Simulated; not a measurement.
# Simulated STM of Cr monolayer on Ta(110), started ferromagnetic, part 4 of 4

Aim: Tersoff-Hamann images and vacuum spectra of Cr monolayer on Ta(110), started ferromagnetic.

Plane-wave DFT, PBE, built-in PAW (the session's first sound run).

So far, work function, upper face (eV): step 2 (relaxing the slab) 4.19; step 3 (band densities for the images) 4.12.

In doubt: warnings of the run leave room for a lower electronic state, so energies may not be the lowest and differences between runs may mislead.

## 5. The same run with other settings: efield.ramp_width = 0.15 and efield.amplitude = -0.2

Level of this step: plane-wave DFT, PBE, built-in PAW; Tersoff-Hamann images.

Another changed input: it repeats the earlier run that gave the images with efield.ramp_width from 0.06 to 0.15 and efield.amplitude to -0.2; its output block differs too.

The input, input.yaml:

```yaml
crystal:
  lattice:
    - [4.6810468915, 0.0, 0.0]
    - [0.0, 3.31, 0.0]
    - [0.0, 0.0, 26.1060129824]
  atoms:
    - { symbol: Ta, position: [0.0, 0.0, 0.3255954866] }
    - { symbol: Ta, position: [0.5, 0.5, 0.3255954866] }
    - { symbol: Ta, position: [0.0, 0.5, 0.4152500596] }
    - { symbol: Ta, position: [0.5, 0.0, 0.4152500596] }
    - { symbol: Ta, position: [0.0, 0.0, 0.5042514355] }
    - { symbol: Ta, position: [0.5, 0.5, 0.5042514355] }
    - { symbol: Ta, position: [0.0, 0.5, 0.5963944407] }
    - { symbol: Ta, position: [0.5, 0.0, 0.5963944407] }
    - { symbol: Cr, position: [0.0, 0.0, 0.6671887512], spin: 3.0 }
    - { symbol: Cr, position: [0.5, 0.5, 0.6671887512], spin: 3.0 }
magnetization:
  spin_polarized: true
kpoints:
  mp_grid: { grid: [14, 18, 1] }
hamiltonian:
  xc: pbe
scf:
  occupations: { method: fermi_dirac, width: 0.05 }
  convergence: { dr2_threshold: 1.0e-09 }
  n_extra_bands: 22
efield:
  axis: 3
  dipole_correction: true
  ramp_position: 0.97
  ramp_width: 0.15
  amplitude: -0.2
output:
  band_densities: [{ e_range: [-0.5, 0] }, { e_range: [0, 0.5] }]
  write_potential: true
  write_density: true
  volumetric_format: npy
```

On the command line:

```sh
> dft run input.yaml --threads 4 --pin off --max-ram 6144MiB --backend cpu --events-out ev --progress --plain --runs-dir out
```

Numbers of over 12 decimals in the logs are rounded to 6 here.

The program printed:

```text
[...]
Crystal: 10 atoms, lattice volume = 404.493 Å³
Basis set: ecut = 420 eV, 7971 PW (Γ)
Bands: 88, of which v1, the nominal top of the filled ones, is band 66 counted from 1 (65 counted from 0)
Symmetry: 8 space group operations
k-points: 80 of 252
[...]
Starting moments: Σ|m| = 6 μB on 2 of 10 sites
[...]
SCF iter   1: F=—  HF=-86215.406301 eV  |F-HF|=—  |Δ(HF+E_count)|=         —  Δρ=6.87e-2 (↑6.87e-2 ↓2.52e-2)  dr2=1.63e2  dr2_m=3.42e0  M=2.303 μB ∫|m|=3.520 μB  β_m=0.49  ethr=3.10e-3  p=-0.209 e·Å  D=-9.37e-2 V/Å  ΔV_dip=2.45 eV  dr2_dipole=5.58e-1  V_vac-E_F(+/−)=6.21/8.11 eV  ⟨swp⟩=8.8  Hψ=67372  notcnv=0  defer=131
[...]
SCF iter  21: F=-86207.725099 eV  HF=-86207.725099 eV  |F-HF|=8.73e-11  |Δ(HF+E_count)|=  2.91e-11  Δρ=3.50e-8 (↑3.50e-8 ↓3.38e-8)  dr2=5.55e-11  dr2_m=9.65e-13  M=1.155 μB ∫|m|=1.701 μB  ethr=1.00e-12  p=-0.165 e·Å  D=-7.36e-2 V/Å  ΔV_dip=1.92 eV  dr2_dipole=2.33e-11  V_vac-E_F(+/−)=2.95/5.37 eV  ⟨swp⟩=13.7  Hψ=66724  notcnv=0
WARN: efield: at this solve's end the planar-averaged density reaches 6.04e-5 e/Å³ inside the ramp window [0.9317, 0.1583] (bound 1e-5 e/Å³); by the running means of the window's planes the mean density over a ramp is at most 5.96e-5 e/Å³, which is held to the bound (the quickstart, § The vacuum guard, A window that rings); the window's nearer edge stands 4.37 Å from this solve's nearest atom along the axis. Its free energy, forces, stress, dipole, levels and responses can be off, and this figure does not tell by how much. A short vacuum, a low `basis.ecutwfc` or `basis.ecutrho_ratio` and negative occupations (`scf.occupations.method`) can put density there. [rest of the remark cut]
SCF 1 converged in 21 iterations: F = -86207.725099 eV  dr2 = 5.55e-11
[...]
Symmetry: 4 space group operations
[...]
SCF iter   5: F=-86207.725099 eV  HF=-86207.725099 eV  |F-HF|=3.78e-10  |Δ(HF+E_count)|=  3.78e-10  Δρ=8.84e-8 (↑8.84e-8 ↓5.67e-8)  dr2=9.98e-11  dr2_m=8.23e-12  M=1.155 μB ∫|m|=1.701 μB  ethr=1.00e-12  p=-0.165 e·Å  D=-7.36e-2 V/Å  ΔV_dip=1.92 eV  dr2_dipole=9.63e-12  V_vac-E_F(+/−)=2.95/5.37 eV  ⟨swp⟩=1.1  Hψ=30140  notcnv=0
[...]
SCF 2 converged in 5 iterations: F = -86207.725099 eV  dr2 = 9.98e-11
[...]
SCF converged after 21 iterations
Magnetization: 1.1545 μB (66.5773 up, 65.4227 down)
Absolute magnetization: 1.7025 μB (∫|ρ↑−ρ↓|, with the PAW one-centre terms)
[...]
Per-site moments (μB) at R_I (Å): [(0.0014146, 1.182449), (0.0014146, 1.182449), (-0.00291685, 1.176713), (-0.00291685, 1.176713), (0.00402287, 1.176713), (0.00402287, 1.176713), (-0.065986, 1.023358), (-0.065986, 1.023358), (0.583134, 1.023358), (0.583134, 1.023358)]
Free energy (F): -86207.725099 eV
[...]
Internal energy: -86207.616455 eV  (E = F + TS)
E sigma→0 (E₀):  -86207.670777 eV
Entropy (-TS):   -0.108644 eV (-10.864 meV/atom)
Fermi energy:    5.455653 eV
Dipole field:    D = -0.073596 V/Å  (p = -0.164515 e·Å, saw-weighted, corrected)
Work function:   not extracted (applied field tilts the vacuum); planar V_es + V_field profile in the machine report
[...]
Vacuum region:   at the solve's end the planar-averaged density reaches 6.04e-5 e/Å³ inside the ramp window [0.9317, 0.1583] (bound 1e-5 e/Å³); by the running means of the window's planes the mean density over a ramp is at most 5.96e-5 e/Å³, which is held to the bound (the quickstart, § The vacuum guard, A window that rings)
[...]
--- Band table (eV; the first three rows and the last of 160) ---
  k-point 0 ↑: bands = [... 62 lower, 5.2346, 5.4790, 5.9095, 5.9709, 5.9957, 6.0739, 6.2797, 6.3315, ... 18 higher]
  k-point 1 ↑: bands = [... 62 lower, 5.2321, 5.4365, 5.8649, 5.8757, 6.0279, 6.1074, 6.1087, 6.3060, ... 18 higher]
  k-point 2 ↑: bands = [... 62 lower, 5.2733, 5.3268, 5.7146, 5.7563, 5.7906, 5.9415, 6.0321, 6.2206, ... 18 higher]
  k-point 79 ↓: bands = [... 62 lower, 5.3362, 5.3362, 5.7670, 5.7670, 6.2406, 6.2406, 6.7544, 6.7544, ... 18 higher]
--- Band densities, each state counted as filled ---
  window                                       electrons  max residual (eV)  cut levels
  e_range: [-0.5, 0]                 4.051587 + 4.511905             3.1e-6           0
  e_range: [0, 0.5]                  2.587302 + 2.813492             3.3e-5           0
```

The job ended after 6.7 min (4 threads of Arm Neoverse V2, shared host; peak memory 5.3 GiB).

Numbers from this step:

```
energy at zero smearing  : -86207.6708 eV
total moment             : 1.155 μB
dipole along the normal  : -0.1645 e·Å
decay constant at -0.5 V : 1.030 Å⁻¹
decay constant at +0.5 V : 0.9349 Å⁻¹
```

Tip height over the top atom over a1 and a2. Constant current at the density 1.703e-04 e/Å^3, sample bias -0.5 V.

Ten even steps from '_' (3.457 Å) to '@' (3.524 Å):
```
____::++##%%@@@@@@@@@@%%##++::__
__..--++##%%@@@@@@@@@@%%##++--..
..::--++##%%%%%%%%%%%%%%##++--::
::--==**##%%%%######%%%%##**==--
====++**######******######**++==
++++**######**++++++**######**++
****######**++======++**######**
####%%%%##**==--::--==**##%%%%##
%%%%%%%%##++--::..::--++##%%%%%%
@@@@@@%%##++--..__..--++##%%@@@@
@@@@@@%%##++::______::++##%%@@@@
@@@@@@%%##++::______::++##%%@@@@
@@@@@@%%##++::______::++##%%@@@@
@@@@@@%%##++--..__..--++##%%@@@@
%%%%%%%%##++--::..::--++##%%%%%%
####%%%%##**==--::--==**##%%%%##
****######**++======++**######**
++++**######**++++++**######**++
====++**######******######**++==
::--==**##%%%%######%%%%##**==--
..::--++##%%%%%%%%%%%%%%##++--::
__..--++##%%@@@@@@@@@@%%##++--..
____::++##%%@@@@@@@@@@%%##++::__
____::++##%%@@@@@@@@@@%%##++::__
```
Columns: a1 from 0 to 0.938; rows upwards: a2 from 0 to 0.958.

Tip height over the top atom over a1 and a2. Constant current at the density 1.559e-04 e/Å^3, sample bias -0.5 V, tip polarisation 0.4 along the up spin.

Ten even steps from '0' (3.458 Å) to '9' (3.519 Å):
```
0136899999998631
0136899999998631
1246899888998642
2357888777888753
3467887666788764
5568886555688865
6678876434678876
7788875323578887
8899864212468998
9999863101368999
9999863101368999
9999863000368999
9999863101368999
9999863101368999
8899864212468998
7788875323578887
6678876434678876
5568886555688865
3467887666788764
2357888777888753
1246899888998642
0136899999998631
0136899999998631
0036899999998630
```
Columns: a1 from 0 to 0.938; rows upwards: a2 from 0 to 0.958.

Tip height over the top atom over a1 and a2. Constant current at the density 1.629e-04 e/Å^3, sample bias +0.5 V.

Ten even steps from '0' (3.487 Å) to '9' (3.511 Å):
```
0258985101589852
0258985101589852
0258985101589852
0258985202589852
0258985202589852
0258985202589852
0258985202589852
0258985202589852
0158985202589851
0158985202589851
0158985202589851
0158985202589851
0158985202589851
0158985202589851
0158985202589851
0258985202589852
0258985202589852
0258985202589852
0258985202589852
0258985202589852
0258985101589852
0258985101589852
0258985101589852
0258985101589852
```
Columns: a1 from 0 to 0.938; rows upwards: a2 from 0 to 0.958.

Tip height over the top atom over a1 and a2. Constant current at the density 1.491e-04 e/Å^3, sample bias +0.5 V, tip polarisation 0.4 along the up spin.

Ten even steps from '0' (3.480 Å) to '9' (3.510 Å):
```
5689985101589986
5689985202589986
5589985212589985
4579985212589975
3479996323699974
2469996424699964
2369997434799963
1258997545799852
1258998555899852
0258998656899852
0158998656899851
0148998666899841
0158998656899851
0258998656899852
1258998555899852
1258997545799852
2369997434799963
2469996424699964
3479996323699974
4579985212589975
5589985212589985
5689985202589986
5689985101589986
6689984101489986
```
Columns: a1 from 0 to 0.938; rows upwards: a2 from 0 to 0.958.

Site moment by atom:

| atom | site moment (μB) |
| --- | --- |
| Ta1 | 0.001 |
| Ta2 | 0.001 |
| Ta3 | -0.003 |
| Ta4 | -0.003 |
| Ta5 | 0.004 |
| Ta6 | 0.004 |
| Ta7 | -0.066 |
| Ta8 | -0.066 |
| Cr9 | 0.583 |
| Cr10 | 0.583 |

| quantity | this run | earlier run | difference |
| --- | --- | --- | --- |
| dipole along the normal (e·Å) | -0.1645 | 0.05937 | -0.22 |
| total moment (μB) | 1.155 | 1.338 | -0.18 |
| decay constant at -0.5 V (Å⁻¹) | 1.030 | 1.098 | -0.068 |
| corrugation at -0.5 V, setpoint from 3.5 Å (Å) | 0.06716 | 0.06355 | 0.0036 |
| corrugation at -0.5 V, setpoint from 3.5 Å, polarised tip (Å) | 0.06091 | 0.05437 | 0.0065 |
| decay constant at +0.5 V (Å⁻¹) | 0.9349 | 1.018 | -0.083 |
| corrugation at +0.5 V, setpoint from 3.5 Å (Å) | 0.02402 | 0.02491 | -8.9e-4 |

The applied field differs between the two, so the dipoles differ in any case.

Besides the dipole, what moves beyond 0.01 in its unit (for the dipole 0.5 % and 5e-5 e·Å, for corrugations under 0.1 Å a tenth of their size): total moment (-0.184 μB), decay constant at +0.5 V (-0.0827 Å⁻¹), decay constant at -0.5 V (-0.0678 Å⁻¹) and corrugation at -0.5 V, setpoint from 3.5 Å, polarised tip (+0.00655 Å).

## 6. Summary of results

| Property | Result |
| --- | --- |
| work function | 4.12 eV |
| filled states, sample bias -0.1 V, setpoint the mean density at 3.5 Å | corrugation 0.073 Å, highest over Ta |
| filled states, sample bias -0.5 V, setpoint the mean density at 3.5 Å | corrugation 0.064 Å, highest over Ta |
| filled states, sample bias -1 V, setpoint the mean density at 3.5 Å | corrugation 0.045 Å, highest over Ta |
| empty states, sample bias +0.1 V, setpoint the mean density at 3.5 Å | corrugation 0.032 Å, highest 0.9 Å off the nearest upper atom (Ta) |
| empty states, sample bias +0.5 V, setpoint the mean density at 3.5 Å | corrugation 0.025 Å, highest 1.4 Å off the nearest upper atom (Cr) |
| empty states, sample bias +1 V, setpoint the mean density at 3.5 Å | corrugation 0.041 Å, highest over Cr |

The bright spots lie over Ta in the filled states and over a point to the side of Ta or, by bias and height, over a site between the upper atoms or, by bias and height, over Cr in the empty states, with corrugations from 0.025 to 0.073 Å. Between 3 and 5 Å the density falls as exp(−2κz) with κ from 0.99 to 1.11 Å⁻¹, so the current drops by a factor of 7.2 to 9.1 per ångström. A spin-polarised tip changes the corrugation; over all biases run the largest change is from 0.073 to 0.049 Å. Windows of 0.1 eV or less hold few states of the mesh, so their images are sensitive to sampling. The Tersoff-Hamann model takes an s-wave tip and leaves out forces between tip and sample. The in-plane cell was held at the value typed in, not relaxed. The program found another magnetic order that lies lower in at least one run, so the order shown is not the ground state. Spin-orbit coupling is left out, which matters for the bands of elements this heavy. The program flags that a lower electronic or magnetic state may exist in some of these runs, so differences between them are in doubt.

[Logs are printed without paths, hosts, clocks, repeated set-up lines and the standing remarks that a program may print on its own settings, such as how far it seeks lower states.]

[Hosts, paths, dates, database ids (printed as entryN), source tags and the programs' standing remarks are cut or masked in the printed files.]
